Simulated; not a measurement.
# Quasiparticle gap of WSi2N4/WSi2N4 (MoSi2N4 type multilayer), part 2 of 3

How far does one-shot GW move the PBEsol gap of WSi2N4/WSi2N4 (MoSi2N4 type multilayer)?

PBEsol, then G0W0 on it, plane waves, PAW. Known limits of the many-body steps: finite bands, screening cutoff and k mesh; no spin-orbit coupling in G0W0; screening cutoff under 40 eV in some runs.

So far. Step 2 (Relaxation): The program's warnings for this run: band table not solved further.

**3. The PBEsol band structure**

Levels along a band path and on the mesh show where this functional puts the band edges.

This step: DFT, PBEsol, plane waves, PAW; PAW set soft_1.

The cell differs from the one that the last finished run ended in (c 61.400 → 56.300 Å).

input.yaml reads:

```yaml
crystal:
  lattice:
    - [2.8846045649, 0.0, 0.0]
    - [-1.4423022824, 2.4981408331, 0.0]
    - [0.0, 0.0, 56.3]
  atoms:
    - { symbol: W, position: [0.0, 0.0, 0.4146909965] }
    - { symbol: "N", position: [0.3333333333, 0.6666666667, 0.4367318954] }
    - { symbol: "N", position: [0.3333333333, 0.6666666667, 0.3926288742] }
    - { symbol: Si, position: [0.3333333333, 0.6666666667, 0.4675196504] }
    - { symbol: Si, position: [0.3333333333, 0.6666666667, 0.3618092431] }
    - { symbol: "N", position: [0.6666666667, 0.3333333333, 0.4763229535] }
    - { symbol: "N", position: [0.6666666667, 0.3333333333, 0.3528021674] }
    - { symbol: W, position: [0.0, 0.0, 0.5853090035] }
    - { symbol: "N", position: [0.6666666667, 0.3333333333, 0.6073711258] }
    - { symbol: "N", position: [0.6666666667, 0.3333333333, 0.5632681046] }
    - { symbol: Si, position: [0.6666666667, 0.3333333333, 0.6381907569] }
    - { symbol: Si, position: [0.6666666667, 0.3333333333, 0.5324803496] }
    - { symbol: "N", position: [0.3333333333, 0.6666666667, 0.6471978326] }
    - { symbol: "N", position: [0.3333333333, 0.6666666667, 0.5236770465] }
  periodic: [true, true, false]
kpoints:
  mp_grid: { grid: [9, 9, 1] }
  band_path:
    path:
      - [0, 0, 0]
      - [0.5, 0, 0]
      - [0.3333333333333, 0.3333333333333, 0]
      - [0, 0, 0]
    npoints: 10
hamiltonian:
  xc: pbesol
  pseudopotentials: { kind: paw, paw: { folder: soft_1 }, xc_functional: pbe }
scf:
  occupations: { method: fermi_dirac, width: 0.02 }
  n_extra_bands: 8
output:
  eigenvalues: true
  forces: true
  stress: true
  write_density: true
  write_potential: true
  elf: true
  volumetric_format: npy
```

Command:

```
$ dft run input.yaml --threads 2 --pin off --max-ram 92160MiB --backend cuda --events-out ev --progress --plain --runs-dir out --devices 1 --max-vram 13GiB
```

Numbers of over 12 decimals in the logs are rounded to 6 here.

The program printed:

```text
[...]
GPUs: using 1 of 1 available (devices: 1).
[...]
GPU FFT provider: cuFFT
GPU libraries: cuBLAS 13.8.2, cuFFT 12.4.0, cuSOLVER 12.3.4
Crystal: 14 atoms, lattice volume = 405.706 Å³
Basis set: ecut = 420 eV, 7917 PW (Γ), exchange–correlation on 40×40×768 points (8 copies of the dense FFT grid, shifted against one another)
Bands: 50, of which v1, the nominal top of the filled ones, is band 42 counted from 1 (41 counted from 0)
Symmetry: 12 space group operations
[...]
k-points: 12 of 81
[...]
GPU buffer pool allocated for 153600 grid points (all kernels)
[...]
SCF iter   1: F=—  HF=-26058.046591 eV  |F-HF|=—  |Δ(HF+E_count)|=         —  Δρ=1.04e-1  dr2=4.72e1  ethr=3.10e-3  ⟨swp⟩=14.8  Hψ=4913  notcnv=0
[...]
SCF iter  12: F=-26044.134354 eV  HF=-26044.134354 eV  |F-HF|=5.95e-9  |Δ(HF+E_count)|=   2.58e-9  Δρ=1.76e-6  dr2=1.39e-8  ethr=1.19e-10  ⟨swp⟩=34.8  Hψ=8792  notcnv=0
SCF 1 converged in 12 iterations: F = -26044.134354 eV  dr2 = 1.39e-8
[...]
NSCF: frozen V_eff on 31 k-points
WARN: The output density's exchange-correlation potential varies sharply where the density is thin. Do not read a vacuum level from v_tot or v_xc, or from such a field of the output density. On a cell that repeats whose density bears no net charge and no dipole along the vacuum's axis use v_es (v_loc + v_h of the components); under efield.dipole_correction with no amplitude use v_es + v_field, which holds any externa [...]
SCF converged after 12 iterations
Free energy (F): -26044.134354 eV
[...]
Internal energy: -26044.134354 eV  (E = F + TS)
E sigma→0 (E₀):  -26044.134354 eV
Fermi energy:    -4.107343 eV
[...]
--- Forces (eV/Å), atoms counted from 1 ---
  atom   1  W     -0.00000000     0.00000000    -0.03937320
  atom   2  N      0.00000000    -0.00000000     0.00435296
  atom   3  N      0.00000000    -0.00000000    -0.02137502
  atom   4  Si     0.00000000    -0.00000000    -0.00314964
  atom   5  Si     0.00000000    -0.00000000    -0.08714666
  atom   6  N     -0.00000000     0.00000000     0.00338951
  atom   7  N     -0.00000000     0.00000000    -0.03735544
  atom   8  W      0.00000000    -0.00000000     0.03937320
  atom   9  N     -0.00000000     0.00000000     0.02137502
  atom  10  N     -0.00000000     0.00000000    -0.00435296
  atom  11  Si    -0.00000000     0.00000000     0.08714666
  atom  12  Si    -0.00000000     0.00000000     0.00314964
  atom  13  N      0.00000000    -0.00000000     0.03735544
  atom  14  N      0.00000000    -0.00000000    -0.00338951
  max |Σ_I F_I| component: 1.30e-16 eV/Å
--- 2D stress c σ (N/m, compression-positive) ---
        7.410021      -0.000000       0.000000
       -0.000000       7.410021       0.000000
        0.000000       0.000000       0.000000
  P = ½ c Tr σ = 7.4100 N/m
--- Band table (eV; the first three rows and the last of 12) ---
  k-point 0: bands = [... 38 lower, -8.0569, -7.3993, -5.2073, -5.0867, -2.2200, -2.2200, -2.2183, -2.2183, ... 4 higher]
  k-point 1: bands = [... 38 lower, -7.7984, -7.3802, -5.4847, -5.4360, -2.4482, -2.3525, -2.2161, -2.2154, ... 4 higher]
  k-point 2: bands = [... 38 lower, -7.9379, -7.4719, -6.2976, -6.2760, -2.2936, -2.1762, -2.1186, -2.1164, ... 4 higher]
  k-point 11: bands = [... 38 lower, -7.7937, -7.7937, -5.5334, -5.5334, -3.1017, -3.0988, -0.3760, -0.3760, ... 4 higher]
```

The job ended after 9.9 s (1 × NVIDIA H100 80GB HBM3 (shared by 6 runs) with 2 threads of AMD EPYC 7R13 (Zen 3), shared host; peak memory 1.1 GiB).

This step gave:

```
filled bands                    : 42
gap                             : 1.985 eV
valence top at                  : Γ
conduction bottom at            : K
least direct gap                : 2.432 eV
cell height                     : 56.3 Å
thickness between outer atoms   : 16.57 Å
ionisation potential (top face) : 5.086 eV
electron affinity (top face)    : 3.101 eV
```

Over mesh and path the gap is 1.985 eV, from k = Γ to k = (0.333, 0.333, 0.000). The least direct gap found is 2.432 eV, at k = (0.333, 0.333, 0.000). The program's warnings for this run: xc potential rough in thin density.

The electronic bands at the labelled points (eV, zero at the top of the highest nominally filled band):

| point | band 39 | band 40 | band 41 | band 42 | band 43 | band 44 | band 45 | band 46 |
| --- | --- | --- | --- | --- | --- | --- | --- | --- |
| Γ | -2.97 | -2.31 | -0.12 | 0.00 | 2.87 | 2.87 | 2.87 | 2.87 |
| halfway | -2.86 | -2.39 | -1.39 | -1.35 | 2.85 | 2.97 | 3.03 | 3.04 |
| M | -2.47 | -2.31 | -1.44 | -1.41 | 2.05 | 2.08 | 2.59 | 2.61 |
| halfway | -2.57 | -2.50 | -0.98 | -0.95 | 2.97 | 2.97 | 3.44 | 3.47 |
| K | -2.71 | -2.71 | -0.45 | -0.45 | 1.99 | 1.99 | 4.71 | 4.71 |
| halfway | -2.83 | -2.54 | -1.55 | -1.53 | 2.87 | 2.94 | 3.43 | 3.44 |
| Γ | -2.97 | -2.31 | -0.12 | 0.00 | 2.87 | 2.87 | 2.87 | 2.87 |

Electrostatic potential energy in the ca plane at fractional y = 0.333, with atoms of N and Si within 0.2 Å of it. With pseudopotentials it is smooth inside the atoms' cores, unlike the true potential.

Ten even steps from '0' (-42 eV) to '9' (0 eV), each cell a mean:
```
99999999999999999999854688998876788998875579
99999999999999999999400489999888889999840038
99999999999999999998300289999988899999830028
99999999999999999999510489999888889999851049
99999999999999999999865678998866678998775689
99999999999999999999876568888743468888656789
99999999999999999999875457887631367888645789
99999999999999999999876668888753468888766789
```
Columns run along c (16.0 Å, from fractional 0.22 to 0.50 of the cell; values clipped at the 3rd and 97th percentile), rows up along a (2.9 Å). Atoms in or near the plane, at fractional coordinates: N at (0.48, 0.67), N at (0.35, 0.67).

ELF in the ca plane at fractional y = 0.333, with atoms of N and Si within 0.2 Å of it. It is the smooth field of the valence electrons, not physical close to the nuclei.

Ten even steps from '0' (0.00) to '9' (0.86), each cell a mean:
```
00000000000000000257999851133223223311489996
00000000000000002589966862001246421001686699
00000000000000002689932872000257621001683299
00000000000000002479977862011235421101587799
00000000000000000247899851234223224421489986
00000000000000000012456533577423237753356642
00000000000000000000123223688434348864223310
00000000000000000013567632467423236753367752
```
Columns run along c (16.0 Å, from fractional 0.22 to 0.50 of the cell), rows up along a (2.9 Å). Atoms in or near the plane, at fractional coordinates: N at (0.48, 0.67), N at (0.35, 0.67).

**4. The quasiparticle correction**

G0W0 replaces the xc potential by a self-energy built once from the orbitals of the start. Levels are corrected in the window of bands that the input names, at points of the mesh.

This step: G0W0 on PBEsol, plane waves, PAW; PAW set soft_1.

input.yaml, as its differences from that of step 3:

```diff
@@ -23,9 +23,2 @@
   mp_grid: { grid: [9, 9, 1] }
-  band_path:
-    path:
-      - [0, 0, 0]
-      - [0.5, 0, 0]
-      - [0.3333333333333, 0.3333333333333, 0]
-      - [0, 0, 0]
-    npoints: 10
 hamiltonian:
@@ -34,11 +27,9 @@
 scf:
-  occupations: { method: fermi_dirac, width: 0.02 }
-  n_extra_bands: 8
-output:
-  eigenvalues: true
-  forces: true
-  stress: true
-  write_density: true
-  write_potential: true
-  elf: true
-  volumetric_format: npy
+  occupations: { method: fixed }
+  convergence: { dr2_threshold: 1.0e-10 }
+gw:
+  n_empty_bands: 482
+  ecut_chi: 65.0
+  qp_bands: [v4, c4]
+  qp_kpoints: band_edges
+  screening: { model: contour_deformation }
```

The program printed:

```text
GPUs: using 1 of 1 available (devices: 1).
[...]
GPU FFT provider: cuFFT
GPU libraries: cuBLAS 13.8.2, cuFFT 12.4.0, cuSOLVER 12.3.4
Crystal: 14 atoms, lattice volume = 405.706 Å³
Basis set: ecut = 420 eV, 7917 PW (Γ)
Bands: 56, of which v1, the nominal top of the filled ones, is band 42 counted from 1 (41 counted from 0)
Symmetry: 12 space group operations
[...]
k-points: 12 of 81
[...]
GPU buffer pool allocated for 153600 grid points (all kernels)
[...]
SCF iter   1: F=—  HF=-26058.040651 eV  |F-HF|=—  |Δ(HF+E_count)|=         —  Δρ=1.04e-1  dr2=4.72e1  ethr=3.10e-3  ⟨swp⟩=7.8  Hψ=4054  notcnv=0  defer=133
[...]
SCF iter  15: F=-26044.134346 eV  HF=-26044.134346 eV  |F-HF|=2.29e-10  |Δ(HF+E_count)|=  5.49e-10  Δρ=6.60e-8  dr2=2.75e-11  ethr=1.00e-12  ⟨swp⟩=28.5  Hψ=5496  notcnv=0
SCF 1 converged in 15 iterations: F = -26044.134346 eV  dr2 = 2.75e-11
[...]
the band table was solved once the SCF had ended and its energy, with any forces and stress, was formed, with the checks that follow a solve (4153 applications of the Hamiltonian). They found nothing against the state; the energy, forces and stress were not computed again (output.eigenvalues in the input reference)
[...]
G₀W₀ screening: q 1/12
[... further progress lines ...]
[...]
SCF converged after 15 iterations
Free energy (F): -26044.134346 eV
[...]
Internal energy: -26044.134346 eV  (E = F + TS)
E sigma→0 (E₀):  -26044.134346 eV
Fermi energy:    -5.086536 eV
[...]
--- Band table (eV; the first three rows and the last of 12) ---
  k-point 0: bands = [... 38 lower, -8.0568, -7.3992, -5.2072, -5.0865, -2.2198, -2.2198, -2.2181, -2.2181, ... 10 higher]
  k-point 1: bands = [... 38 lower, -7.7983, -7.3801, -5.4845, -5.4358, -2.4481, -2.3523, -2.2159, -2.2153, ... 10 higher]
  k-point 2: bands = [... 38 lower, -7.9377, -7.4718, -6.2974, -6.2758, -2.2935, -2.1760, -2.1184, -2.1163, ... 10 higher]
  k-point 11: bands = [... 38 lower, -7.7936, -7.7936, -5.5332, -5.5332, -3.1015, -3.0986, -0.3758, -0.3758, ... 10 higher]
  ° read free of the cell's end (the report's vacuum.weakly_bound_levels)
--- G₀W₀: contour deformation, 6 samples at zero and on the imaginary axis and 2 off it, 81 q-points, 482 empty bands' worth ---
  eigenvalues of the whole cell's RPA ε∞ on this k-mesh (on a slab, of 1 + 4πα/V) = 1.2713, 3.5583, 3.5583; static W/v taken at q = 0 is 0.413927
  bands read: the sum over 524 bands ends inside a degenerate multiplet in 2 slots, whose members it reads at an even weight; the widest, k=0: bands 524 to 525 (counted from 1) at 1/2 each
  gw.qp_kpoints: band_edges: 9 of 12 stored k-points solved, in 1 pass; an edge of the gap read off the rows below is read off those points alone
    valence top: of the k-points left out ik 7 came nearest to being solved in a further pass, in band 42 (counted from 1, as in the quasiparticle table): it holds the edge there only if its correction is more favourable than any solved in that band by at least 1.360 eV; those differ by 0.222 eV
    conduction bottom: of the k-points left out ik 6 came nearest to being solved in a further pass, in band 43 (counted from 1, as in the quasiparticle table): it holds the edge there only if its correction is more favourable than any solved in that band by at least 0.896 eV; those differ by 0.148 eV
    ik  band        ε_KS         Σx   Σc(E_QP)       V_xc       Z   E_QP_lin       E_QP  E_QP is
     0    39     -8.0568   -22.2730     3.1789   -19.1033  0.7645    -8.0475    -8.0475  root
     0    40     -7.3992   -21.6966     3.5746   -17.8347  0.7743    -7.6877    -7.6865  root
     0    41     -5.2072   -20.6512     1.1322   -19.6390  0.7827    -5.0873    -5.0871  root
     0    42     -5.0865   -20.8145     1.2124   -19.7339  0.7832    -4.9550    -4.9547  root
     0    43     -2.2198   -15.1819    -3.7159   -19.9789  0.7765    -1.1197    -1.1388  root
     0    44     -2.2198   -15.1819    -3.7159   -19.9789  0.7765    -1.1197    -1.1388  root
     0    45     -2.2181   -15.1917    -3.7144   -19.9873  0.7764    -1.1178    -1.1370  root
     0    46     -2.2181   -15.1917    -3.7144   -19.9873  0.7764    -1.1178    -1.1370  root
     1    39     -7.7983   -21.9220     3.5602   -18.1676  0.7706    -7.9930    -7.9925  root
     1    40     -7.3801   -21.8742     3.6034   -18.0060  0.7740    -7.6458    -7.6449  root
     1    41     -5.4845   -20.7722     1.3724   -19.4916  0.7803    -5.3929    -5.3928  root
     1    42     -5.4358   -20.8041     1.4015   -19.4974  0.7807    -5.3412    -5.3411  root
     1    43     -2.4481   -14.1687    -3.7602   -18.9530  0.7858    -1.4084    -1.4241  root
     1    44     -2.3523   -14.3824    -3.7312   -19.1565  0.7836    -1.2926    -1.3095  root
     1    45     -2.2159   -15.3055    -3.7589   -20.1389  0.7769    -1.1226    -1.1415  root
     1    46     -2.2153   -15.3108    -3.7580   -20.1433  0.7769    -1.1219    -1.1408  root
     2    39     -7.9377   -21.5551     3.6322   -17.6133  0.7689    -8.2488    -8.2473  root
     2    40     -7.4718   -21.8039     3.5958   -17.9082  0.7728    -7.7730    -7.7717  root
     2    41     -6.2974   -20.3657     1.6355   -18.7480  0.7751    -6.2796    -6.2796  root
     2    42     -6.2758   -20.4026     1.6559   -18.7637  0.7754    -6.2588    -6.2588  root
     2    43     -2.2935   -14.1288    -3.8514   -18.9917  0.7856    -1.2660    -1.2820  root
     2    44     -2.1760   -14.4265    -3.8242   -19.2866  0.7828    -1.1225    -1.1402  root
     2    45     -2.1184   -15.6353    -3.9474   -20.6434  0.7774    -1.0391    -1.0579  root
     2    46     -2.1163   -15.6408    -3.9478   -20.6497  0.7774    -1.0362    -1.0551  root
     3    39     -7.8673   -21.3044     3.6064   -17.2977  0.7683    -8.2702    -8.2676  root
     3    40     -7.4491   -21.6142     3.5715   -17.6938  0.7722    -7.7998    -7.7980  root
     3    41     -6.7082   -20.0405     1.8160   -18.1703  0.7744    -6.7625    -6.7624  root
     3    42     -6.6118   -20.3298     1.9549   -18.3129  0.7753    -6.6737    -6.6737  root
     3    43     -2.3158    -9.4726    -4.3107   -14.7559  0.8064    -1.3302    -1.3433  root
     3    44     -2.1248    -9.9390    -4.2390   -15.2143  0.8004    -1.0719    -1.0886  root
     3    45     -2.1061   -11.3619    -4.1706   -16.5668  0.7940    -1.0545    -1.0719  root
     3    46     -1.9396   -11.5793    -4.2514   -16.8635  0.7941    -0.8896    -0.9070  root
     4    39     -7.6108   -22.1018     3.4600   -18.6024  0.7657    -7.6502    -7.6502  root
     4    40     -7.3871   -21.6200     3.6549   -17.5697  0.7724    -7.7848    -7.7825  root
     4    41     -6.5619   -19.9926     1.8340   -18.0897  0.7793    -6.6307    -6.6306  root
     4    42     -6.5163   -20.1676     1.8983   -18.1997  0.7791    -6.5859    -6.5858  root
     4    43     -2.9603    -8.4438    -4.1829   -13.5596  0.8126    -2.0162    -2.0275  root
     4    44     -2.8648    -8.4714    -4.1592   -13.5890  0.8112    -1.8941    -1.9065  root
     4    45     -2.4390    -8.4049    -4.2777   -13.7013  0.8088    -1.4057    -1.4203  root
     4    46     -2.3422    -8.4306    -4.3009   -13.7581  0.8091    -1.3009    -1.3156  root
[...]
10    43     -2.4444   -16.9182    -3.6115   -21.5163  0.7782    -1.4426    -1.4578  root
    10    44     -2.4365   -16.9457    -3.6064   -21.5415  0.7780    -1.4318    -1.4472  root
    10    45     -0.9153    -9.6490    -4.6302   -15.3490  0.7915     0.1759     0.1546  root
    10    46     -0.8769    -9.4650    -4.5879   -15.1391  0.7902     0.2323     0.2094  root
    11    39     -7.7936   -21.1858     3.4884   -17.1747  0.7693    -8.3207    -8.3162  root
    11    40     -7.7936   -21.1858     3.4884   -17.1747  0.7693    -8.3207    -8.3162  root
    11    41     -5.5332   -20.7171     1.1966   -19.6730  0.7833    -5.3809    -5.3806  root
    11    42     -5.5332   -20.7171     1.1966   -19.6730  0.7833    -5.3809    -5.3806  root
    11    43     -3.1015   -16.6925    -3.2437   -20.8758  0.7849    -2.1507    -2.1618  root
    11    44     -3.0986   -16.7295    -3.2440   -20.9134  0.7847    -2.1476    -2.1588  root
    11    45     -0.3758   -15.1142    -4.9325   -21.0901  0.7612     0.6985     0.6677  root
    11    46     -0.3758   -15.1142    -4.9325   -21.0901  0.7612     0.6985     0.6677  root
```

Wall time 2.2 min (1 × NVIDIA H100 80GB HBM3 (shared by 6 runs) with 2 threads); peak memory 2.7 GiB.

This step gave:

```yaml
bands_summed: 524
plane_waves_in_the_screening_matrix: 429
q_points_in_the_mesh: 81
g0w0_gap_over_the_corrected_points: 2.793 eV
k_of_the_valence_top: 0, 0, 0
k_of_the_conduction_bottom: 0.3333, 0.3333, 0
starting_gap_on_the_mesh: 1.985 eV
z_at_the_valence_top: 0.7832
z_at_the_conduction_bottom: 0.7849
least_direct_g0w0_gap_over_the_corrected_points: 3.219 eV
```

Over 9 of 12 irreducible mesh points the G0W0 gap is 2.793 eV, from k = Γ to k = (0.333, 0.333, 0.000). The PBEsol gap of this run on the mesh is 1.985 eV. The two states that bound the G0W0 gap lie that far apart at the start, so the correction of the gap is 2.793 − 1.985 = +0.808 eV.

Labels follow the order of the start: v1 is the top filled band, c1 the lowest empty one; levels that stay degenerate share a row, the window can cut a multiplet, doubted levels are not marked in this list, bands outside the window were not corrected, and the list may be a part of the corrected levels. The levels before and after the correction (eV, zero at the valence-band top of each column):

|  | conduction bottom | valence top |
| --- | --- | --- |
| Kohn-Sham | 1.99 | 0.00 |
| G0W0 | 2.79 | 0.00 |

|  | level | occupation | energy (eV) |
| --- | --- | --- | --- |
| Kohn-Sham | Γ v3 | 2 | -2.313 |
| Kohn-Sham | Γ v2 | 2 | -0.121 |
| Kohn-Sham | Γ v1 | 2 | 0.000 |
| Kohn-Sham | Γ c1-c3 | 0 | 2.867 |
| Kohn-Sham | (0.333 0.333 0) v3 | 2 | -2.707 |
| Kohn-Sham | (0.333 0.333 0) v2-v1 | 2 | -0.447 |
| Kohn-Sham | (0.333 0.333 0) c1-c2 | 0 | 1.985 |
| Kohn-Sham | (0.333 0.333 0) c3 | 0 | 4.711 |
| G0W0 | Γ v3 | 2 | -2.732 |
| G0W0 | Γ v2 | 2 | -0.132 |
| G0W0 | Γ v1 | 2 | 0.000 |
| G0W0 | Γ c1-c3 | 0 | 3.816 |
| G0W0 | (0.333 0.333 0) v3 | 2 | -3.361 |
| G0W0 | (0.333 0.333 0) v2-v1 | 2 | -0.426 |
| G0W0 | (0.333 0.333 0) c1-c2 | 0 | 2.793 |
| G0W0 | (0.333 0.333 0) c3 | 0 | 5.622 |

The parts of the quasiparticle energy for the two states that bound the G0W0 gap, in eV on the run's own scale (QP = start + Σx + Σc − Vxc, with Σc at the quasiparticle energy):

| edge | k | band | start | Σx | Σc | Vxc | Z | QP |
| --- | --- | --- | --- | --- | --- | --- | --- | --- |
| valence top | Γ | 42 | −5.087 | −20.814 | 1.212 | −19.734 | 0.783 | −4.955 |
| conduction bottom | (0.333, 0.333, 0.000) | 43 | −3.102 | −16.692 | −3.244 | −20.876 | 0.785 | −2.162 |

(Part 2 of 3 ends here.)

[Paths, hosts, dates, memory and timing lines, banners, echoed tables and standing remarks are left out of the program output.]

[Logs are printed without paths, hosts, clocks, repeated set-up lines and the standing remarks that a program may print on its own settings, such as how far it seeks lower states.]

[Runs of the session that timed out or met a known fault of the program may be left out.]

[Cells called generated may have been cut or substituted from an entry of the Crystallography Open Database or the Materials Project.]

[Hosts, paths, dates, database ids (printed as entryN), source tags and the programs' standing remarks are cut or masked in the printed files.]
